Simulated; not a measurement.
## The 2H-MoSSe bilayer (2H stacking) under a gate

Wanted: Fermi level and gate voltage of the 2H-MoSSe bilayer (2H stacking) as it is charged.

Main program and level: unnamed code; plane-wave DFT, PBE-D3(BJ), built-in PAW.

Report form: the programs' logs are mostly left out.

## Step 1: Set-up

The cell holds 6 atoms: 2 Se, 2 Mo and 2 S. Its edges and angles: a = 3.250 Å, b = 3.250 Å, c = 50.636 Å, α = 90.0°, β = 90.0°, γ = 120.0°. Regions: layer 1: 2H-MoSSe, 3 atoms (1 Se, 1 Mo and 1 S); layer 2: 2H-MoSSe, 3 atoms (1 Se, 1 Mo and 1 S). Vacuum lies along c.

## Step 2: Relaxation

The starting cell is a guess, so the in-plane lattice and the atoms are relaxed first, with the slab cut off from its images along the normal.

Input file input.yaml:

```yaml
crystal:
  lattice:
    - [3.25, 0.0, 0.0]
    - [-1.625, 2.8145825623, 0.0]
    - [0.0, 0.0, 50.6361427554]
  atoms:
    - { symbol: Se, position: [0.3333333333, 0.6666666667, 0.4028742888] }
    - { symbol: Mo, position: [0.0, 0.0, 0.4385884125] }
    - { symbol: S, position: [0.3333333333, 0.6666666667, 0.469883172] }
    - { symbol: Se, position: [0.0, 0.0, 0.530116828] }
    - { symbol: Mo, position: [0.3333333333, 0.6666666667, 0.5658309517] }
    - { symbol: S, position: [0.0, 0.0, 0.5971257112] }
  periodic: [true, true, false]
kpoints:
  mp_grid: { grid: [12, 12, 1] }
hamiltonian:
  xc: pbe
  dispersion: d3bj
scf:
  occupations: { method: fermi_dirac, width: 0.05 }
  convergence: { dr2_threshold: 1.0e-09 }
relax:
  f_tol: 0.004
  max_steps: 90
  cell: {}
output:
  write_potential: true
  write_density: true
  volumetric_format: npy
```

Command:

```bash
dft run input.yaml --threads 4 --pin off --max-ram 16384MiB --backend cpu --events-out ev --progress --plain --runs-dir out
```

Wall time 92 s (4 threads of Arm Neoverse V1, shared host); peak memory 1 GiB; 6 min of CPU time.

The steps of the relaxation:

```
step  energy less that of the first step (eV)  largest force component (eV/Å)  volume (Å³)
   1                                   0.0000                          1.5474       463.19
   2                                   0.0174                          2.2712       457.11
   3                                  -0.2631                          0.3183       453.98
   4                                  -0.2786                          0.0446       452.89
   5                                  -0.2788                          0.0099       452.99
   6                                  -0.2788                          0.0020       453.05
  7*                                  -0.2785                          0.0020       453.05
```

Relaxation steps marked * repeat the geometry before them on a plane-wave basis chosen anew for their cell, so energy and pressure can jump there. Relaxation step 2 was tried and not accepted.

The run keeps the 6 symmetry operations that it works with, so distortions that break them were not tested.

```
cell as run  before  after  change
      a (Å)   3.250  3.214  -1.1 %
      b (Å)   3.250  3.214  -1.1 %
```

The atoms that moved most (Å, along periodic axes as changes of fractional coordinates times the final cell, across vacuum about the mean position):

```
atom     dx     dy      dz  length
 Se1  0.000  0.000   0.197   0.197
  S6  0.000  0.000  -0.181   0.181
 Mo5  0.000  0.000  -0.130   0.130
 Mo2  0.000  0.000   0.098   0.098
  S3  0.000  0.000   0.047   0.047
 Se4  0.000  0.000  -0.031   0.031
```

Final coordinates:

```cif
data_structure
_symmetry_space_group_name_H-M 'P 1'
_symmetry_Int_Tables_number 1
_cell_length_a 3.2142
_cell_length_b 3.2142
_cell_length_c 50.6361
_cell_angle_alpha 90.000
_cell_angle_beta 90.000
_cell_angle_gamma 120.000
_cell_volume 453.05
loop_
_atom_site_label
_atom_site_type_symbol
_atom_site_fract_x
_atom_site_fract_y
_atom_site_fract_z
_atom_site_occupancy
Se1 Se 0.33333 0.66667 0.40677 1
Mo2 Mo 0.00000 0.00000 0.44053 1
S3 S 0.33333 0.66667 0.47080 1
Se4 Se 0.00000 0.00000 0.52951 1
Mo5 Mo 0.33333 0.66667 0.56326 1
S6 S 0.00000 0.00000 0.59355 1
```

The lattice constant a goes from 3.250 to 3.214 Å.

## Step 3: Gated layer, added electrons 0, start network

The slab is cut off from its images along the normal. A charged sheet stands for each gate, the layer takes the opposite charge, and a barrier ahead of the sheet keeps electrons from leaking to it. The uncharged case sets the zero; a dense mesh is needed because few carriers fill a small part of the zone.

The cell differs from the one that the last finished run ended in (c 50.636 → 49.258 Å).

Input file input.yaml:

```yaml
crystal:
  lattice:
    - [3.2142292138, 0.0, 0.0]
    - [-1.6071146069, 2.7836041527, 0.0]
    - [0.0, 0.0, 49.2580171783]
  atoms:
    - { symbol: Se, position: [0.3333333333, 0.6666666667, 0.4039951492] }
    - { symbol: Mo, position: [0.0, 0.0, 0.4387014345] }
    - { symbol: S, position: [0.3333333333, 0.6666666667, 0.4698194022] }
    - { symbol: Se, position: [0.0, 0.0, 0.5301673741] }
    - { symbol: Mo, position: [0.3333333333, 0.6666666667, 0.5648624735] }
    - { symbol: S, position: [0.0, 0.0, 0.5960048508] }
  periodic: [true, true, false]
  symmetry: { detect: true }
kpoints:
  mp_grid: { grid: [54, 54, 1] }
  band_path:
    path: [[0, 0, 0], [0.5, 0, 0], [0.33333333, 0.33333333, 0], [0, 0, 0]]
    npoints: 16
hamiltonian:
  xc: pbe
  dispersion: d3bj
scf:
  occupations: { method: fermi_dirac, width: 0.02585 }
  convergence: { dr2_threshold: 1.0e-10 }
output:
  forces: true
  eigenvalues: true
  dos: { projected: true, e_range: [-3, 3], de: 0.01 }
  write_potential: true
  write_density: true
  volumetric_format: npy
  elf: true
external_charges:
  - { charge: 0, barrier: 10, axis: 3, height: 32.858, sigma: 0.25 }
```

It took 4.8 min on 4 threads; peak memory 3.4 GiB.

Numbers from this step:

```yaml
gap_along_the_path: 0.8701 eV
smallest_direct_gap_along_the_path: 1.048 eV
gap_the_smaller_of_path_and_mesh: 0.8616 eV
potential_beyond_the_upper_barrier_and_gate_less_the_barrier_from_the_fermi_level: 5.407 eV
```

Running mean over a fixed 2.6 Å (it still follows the layers) of the planar mean; beyond a gate it holds the 10 eV model barrier. Electron's electrostatic potential energy less the Fermi level against z:

```
z (Å)  electron's electrostatic potential energy less the Fermi level (eV)
    4                                                                 4.03
    6                                                                 4.03
    8                                                                 4.03
   10                                                                 4.03
   12                                                                 4.03
   14                                                                 4.03
   16                                                                 4.02
   18                                                                 2.81
   20                                                                -5.79
   22                                                                -11.8
   24                                                                -1.73
   26                                                                -3.79
   28                                                                -11.0
   30                                                                -1.43
   32                                                                 7.04
   34                                                                 14.6
   36                                                                 15.4
   38                                                                 15.4
   40                                                                 15.4
   42                                                                 15.4
   44                                                                 15.4
```

The density of states has structure finer than the step of the table below, so its rows give means over 0.2 eV, whole bins alone (the curve runs from -3 to 2.32 eV). Peaks (eV: height): -2.53: 10.0, -1.80: 9.50, -1.72: 11.9, 1.35: 9.94, 1.62: 13.9, 1.92: 12.9, 1.96: 10.1.

The density of states by energy, zero at the Fermi level of the run, which the smearing sets inside the gap; means over each step:

```
energy (eV)  density of states (states/eV a cell)
       -2.8                                  5.89
       -2.6                                  5.12
       -2.4                                  5.53
       -2.2                                  6.10
       -2.0                                  4.45
       -1.8                                  7.17
       -1.6                                  3.35
       -1.4                                  2.89
       -1.2                                  4.09
       -1.0                                  3.53
       -0.8                                  1.88
       -0.6                                 0.804
       -0.4                                 0.172
       -0.2                                     0
        0.0                                     0
        0.2                                     0
        0.4                                 0.474
        0.6                                  2.85
        0.8                                  3.94
        1.0                                  3.36
        1.2                                  6.68
        1.4                                  6.99
        1.6                                  6.31
        1.8                                  6.14
        2.0                                  8.36
        2.2                                  4.47
```

Projected DOS per atom over height of the atomic layer and energy from the Fermi level. Layers: Se Mo S Se Mo S from below.

Values in states/eV, 22 rows by 6 columns, each cell a mean:
```
0.34 0.77 0.42 0.53 1.70 0.77
0.65 1.29 0.57 0.91 3.41 1.00
0.36 1.33 0.78 0.62 2.44 0.54
0.63 1.97 0.72 0.42 1.91 0.26
0.86 3.28 0.72 0.52 1.48 0.24
0.57 2.31 0.33 0.08 0.20 0.03
0.80 2.35 0.39 0.05 0.14 0.02
0.41 1.07 0.20 0.04 0.09 0.01
0.00 0.00 0.00 0.00 0.00 0.00
0.00 0.00 0.00 0.00 0.00 0.00
0.00 0.00 0.00 0.00 0.00 0.00
0.00 0.03 0.03 0.04 0.14 0.04
0.00 0.03 0.03 0.14 0.88 0.19
0.01 0.14 0.12 0.40 1.63 0.67
0.03 0.29 0.15 0.63 1.97 0.93
0.18 0.99 0.26 0.38 0.63 0.39
0.47 1.83 0.62 0.92 0.76 0.48
0.40 1.49 0.65 1.08 0.87 0.69
0.71 0.72 0.41 1.35 1.19 1.00
1.11 0.83 0.57 1.38 0.74 1.14
1.20 1.08 0.72 0.73 0.45 0.60
1.31 1.06 0.99 0.38 1.11 0.81
```
Columns: height of the atomic layer (Å) from 19.9 to 29.4 (not evenly spaced); rows upwards: energy from the Fermi level (eV) from -2.98 to 2.32.

Electronic bands along the path, in eV, zero at the Fermi level of the run, which the smearing sets inside the gap:

```
  point  band 33  band 34  band 35  band 36  band 37  band 38  band 39  band 40
      Γ    -1.71    -1.71    -1.03    -0.41     1.65     1.65     2.01     2.01
halfway    -2.09    -1.95    -1.79    -1.26     0.71     1.16     1.36     1.82
      M    -1.91    -1.88    -1.26    -1.22     0.98     1.36     1.62     2.04
halfway    -2.83    -2.49    -1.46    -0.81     0.85     1.47     1.68     1.97
      K    -3.20    -2.71    -1.22    -0.58     0.47     1.11     1.46     2.16
halfway    -2.33    -1.82    -1.75    -1.17     0.46     1.06     1.16     1.65
      Γ    -1.71    -1.71    -1.03    -0.41     1.65     1.65     2.01     2.01
```

ELF in the ca plane at fractional y = 0.667, with atoms of Se and S and Mo within 0.2 Å of it. It is the smooth field of the valence electrons, not physical close to the nuclei.

Ten even steps from '0' (0.00) to '9' (0.93), each cell a mean:
```
00000000000000000123332233123321015777753224
00000000000000000112321133112210026777753234
00000000000000023567764222357764113667642222
00000000000001257888777422588898401244325664
00000000000002479995357423673389710012247667
00000000000002479984256423762289710012247567
00000000000001368997677422687799500234335774
00000000000000124677775222368875103566532332
```
Columns run along c (16.0 Å, from fractional 0.26 to 0.58 of the cell), rows up along a (3.2 Å). Atoms in or near the plane, at fractional coordinates: Se at (0.40, 0.33), S at (0.47, 0.33), Mo at (0.56, 0.33).

Valence density in the ca plane at fractional y = 0.667, with atoms of Se and S and Mo within 0.2 Å of it. It is the smooth field of the valence electrons, not physical close to the nuclei.

Values in e/Å³, 5 rows by 16 columns, each cell a mean:
```
 0  0  0  0  0  0  0  1  0  0  0  0  0  0  0  0
 0  0  0  0  0  0  0  0  0  0  0  0  0  1  0  0
 0  0  0  0  0  8  1  0  1  1  0  0  1  4  1  0
 0  0  0  0  0 15  2  0  1  1  0  0  1  6  2  0
 0  0  0  0  0  1  1  0  1  0  0  0  0  1  1  0
```
Columns run along c (16.0 Å, from fractional 0.29 to 0.62 of the cell), rows up along a (3.2 Å). Atoms in or near the plane, at fractional coordinates: Se at (0.40, 0.33), S at (0.47, 0.33), Mo at (0.56, 0.33).

Electrostatic potential energy in the ca plane at fractional y = 0.667, with atoms of Se and S and Mo within 0.2 Å of it. With pseudopotentials it is smooth inside the atoms' cores, unlike the true potential.

Ten even steps from '0' (-49 eV) to '9' (-1 eV), each cell a mean:
```
99999999999999999999988755789999999876788888
99999999999999999999998755789999999866789899
99999999999999999987778777888889999988887667
99999999999999999865557888853358999999862014
99999999999999999756755898721227999999840000
99999999999999999757755898722217999999830000
99999999999999999855556888852248999999861002
99999999999999999986678877887789999988886557
```
Columns run along c (16.0 Å, from fractional 0.26 to 0.58 of the cell; values clipped at the 3rd and 97th percentile), rows up along a (3.2 Å). Atoms in or near the plane, at fractional coordinates: Se at (0.40, 0.33), S at (0.47, 0.33), Mo at (0.56, 0.33).

The gap, the smaller of path and mesh, is 0.862 eV.

## Step 4: Gated layer, added electrons 1×10¹³ per cm², start atoms

input.yaml, the sections that differ from step 3:

```yaml
total_charge: -0.008947
kpoints:
  mp_grid: { grid: [54, 54, 1] }
output:
  forces: true
  eigenvalues: true
  write_potential: true
  write_density: true
  volumetric_format: npy
external_charges:
  - { charge: 0, barrier: 10, axis: 3, height: 32.858, sigma: 0.25 }
  - { charge: 0.008947, axis: 3, height: 34.358, sigma: 0.5 }
# crystal, hamiltonian, scf: as in step 3
```

Elapsed: 5.5 min, on 4 threads; peak memory 3.3 GiB.

Numbers from this step:

```yaml
energy_at_zero_smearing: -22661.3045 eV
potential_beyond_the_upper_barrier_and_gate_less_the_barrier_from_the_fermi_level: 4.162 eV
```

Against the uncharged case this takes +1.24 V.

## Step 5: Gated layer, added electrons 3×10¹³ per cm², start atoms

input.yaml: that of step 4 with these lines changed.

```diff
@@ -14,3 +14,3 @@
   symmetry: { detect: true }
-total_charge: -0.008947
+total_charge: -0.026841
 kpoints:
@@ -31,2 +31,2 @@
   - { charge: 0, barrier: 10, axis: 3, height: 32.858, sigma: 0.25 }
-  - { charge: 0.008947, axis: 3, height: 34.358, sigma: 0.5 }
+  - { charge: 0.026841, axis: 3, height: 34.358, sigma: 0.5 }
```

The job ended after 5 min (4 threads; peak memory 3.3 GiB; 20 min of CPU time).

Against the uncharged case this takes +2.90 V.

## Step 6: Gated layer, added electrons 6×10¹³ per cm², start atoms

input.yaml: that of step 5 with these lines changed.

```diff
@@ -14,3 +14,3 @@
   symmetry: { detect: true }
-total_charge: -0.026841
+total_charge: -0.053683
 kpoints:
@@ -31,2 +31,2 @@
   - { charge: 0, barrier: 10, axis: 3, height: 32.858, sigma: 0.25 }
-  - { charge: 0.026841, axis: 3, height: 34.358, sigma: 0.5 }
+  - { charge: 0.053683, axis: 3, height: 34.358, sigma: 0.5 }
```

The job ended after 4.8 min (4 threads; peak memory 3.3 GiB).

Against the uncharged case this takes +5.20 V.

## Step 7: Gated layer, added electrons 10×10¹³ per cm², start atoms

input.yaml: that of step 6 with these lines changed.

```diff
@@ -14,3 +14,3 @@
   symmetry: { detect: true }
-total_charge: -0.053683
+total_charge: -0.089471
 kpoints:
@@ -31,2 +31,2 @@
   - { charge: 0, barrier: 10, axis: 3, height: 32.858, sigma: 0.25 }
-  - { charge: 0.053683, axis: 3, height: 34.358, sigma: 0.5 }
+  - { charge: 0.089471, axis: 3, height: 34.358, sigma: 0.5 }
```

Elapsed: 4.5 min, on 4 threads; peak memory 3.3 GiB.

Against the uncharged case this takes +8.07 V.

## Step 8: Gated layer, added electrons -1×10¹³ per cm², start atoms

input.yaml: that of step 7 with these lines changed.

```diff
@@ -14,3 +14,3 @@
   symmetry: { detect: true }
-total_charge: -0.089471
+total_charge: 0.008947
 kpoints:
@@ -31,2 +31,2 @@
   - { charge: 0, barrier: 10, axis: 3, height: 32.858, sigma: 0.25 }
-  - { charge: 0.089471, axis: 3, height: 34.358, sigma: 0.5 }
+  - { charge: -0.008947, axis: 3, height: 34.358, sigma: 0.5 }
```

Elapsed: 5.4 min, on 4 threads; peak memory 3.3 GiB.

Against the uncharged case this takes -1.15 V.

## Step 9: Gated layer, added electrons -3×10¹³ per cm², start atoms

input.yaml: that of step 8 with these lines changed.

```diff
@@ -14,3 +14,3 @@
   symmetry: { detect: true }
-total_charge: 0.008947
+total_charge: 0.026841
 kpoints:
@@ -31,2 +31,2 @@
   - { charge: 0, barrier: 10, axis: 3, height: 32.858, sigma: 0.25 }
-  - { charge: -0.008947, axis: 3, height: 34.358, sigma: 0.5 }
+  - { charge: -0.026841, axis: 3, height: 34.358, sigma: 0.5 }
```

Elapsed: 5.4 min, on 4 threads; peak memory 3.3 GiB; 21 min of CPU time.

Against the uncharged case this takes -2.65 V.

## Step 10: Gated layer, added electrons -6×10¹³ per cm²

input.yaml, the sections that differ from step 9:

```yaml
total_charge: 0.053683
kpoints:
  mp_grid: { grid: [54, 54, 1] }
  band_path:
    path: [[0, 0, 0], [0.5, 0, 0], [0.33333333, 0.33333333, 0], [0, 0, 0]]
    npoints: 16
output:
  forces: true
  eigenvalues: true
  dos: { projected: true, e_range: [-3, 3], de: 0.01 }
  write_potential: true
  write_density: true
  volumetric_format: npy
  elf: true
external_charges:
  - { charge: 0, barrier: 10, axis: 3, height: 32.858, sigma: 0.25 }
  - { charge: -0.053683, axis: 3, height: 34.358, sigma: 0.5 }
# crystal, hamiltonian, scf: as in step 9
```

The job ended after 5.8 min (4 threads; peak memory 3.3 GiB).

The density of states has structure finer than the step of the table below, so its rows give means over 0.2 eV, whole bins alone (the curve runs from -3 to 1.99 eV). Peaks (eV: height): -2.74: 12.9, -1.99: 11.3, -1.84: 8.91, -1.24: 8.08, -0.65: 8.21, 1.53: 8.37, 1.80: 8.73.

Density of states against energy, zero at the Fermi level; means over each step:

energy (eV), density of states (states/eV a cell) and a bar:
```
     -2.8        5.0 #####################
     -2.6        4.8 #####################
     -2.4        5.9 #########################
     -2.2        4.4 ###################
     -2.0        5.6 ########################
     -1.8        6.0 #########################
     -1.6        4.9 #####################
     -1.4        6.6 ############################
     -1.2        5.1 ######################
     -1.0        2.3 ##########
     -0.8        2.3 ##########
     -0.6        4.5 ###################
     -0.4        2.9 ############
     -0.2        1.6 #######
      0.0        0.6 ##
      0.2        0.0 
      0.4        0.0 
      0.6        0.0 
      0.8        0.3 #
      1.0        2.8 ############
      1.2        4.1 #################
      1.4        2.9 ############
      1.6        5.9 #########################
      1.8        7.0 ##############################
```

Against the uncharged case this takes -4.89 V.

## Step 11: Gated layer, added electrons -10×10¹³ per cm²

input.yaml: that of step 10 with these lines changed.

```diff
@@ -14,3 +14,3 @@
   symmetry: { detect: true }
-total_charge: 0.053683
+total_charge: 0.089471
 kpoints:
@@ -36,2 +36,2 @@
   - { charge: 0, barrier: 10, axis: 3, height: 32.858, sigma: 0.25 }
-  - { charge: -0.053683, axis: 3, height: 34.358, sigma: 0.5 }
+  - { charge: -0.089471, axis: 3, height: 34.358, sigma: 0.5 }
```

It took 6.2 min on 4 threads; peak memory 3.3 GiB; 25 min of CPU time.

Against the uncharged case this takes -7.86 V.

(Continued in part 2 of 2.)

[Logs are printed without paths, hosts, clocks, repeated set-up lines and the standing remarks that a program may print on its own settings, such as how far it seeks lower states.]

[Hosts, paths, dates, database ids (printed as entryN), source tags and the programs' standing remarks are cut or masked in the printed files.]

[Maps of the electrostatic potential energy from the program leave out the sawtooth potential of an applied field or a dipole correction, so their vacuum need not be flat; planar profiles and work functions include it.]

[The density of states shown here was stored with 400 of the rows of the run's finer table, so its peaks can read low, often by over a quarter, or be missed, and its means over a window can be off by a tenth or more.]
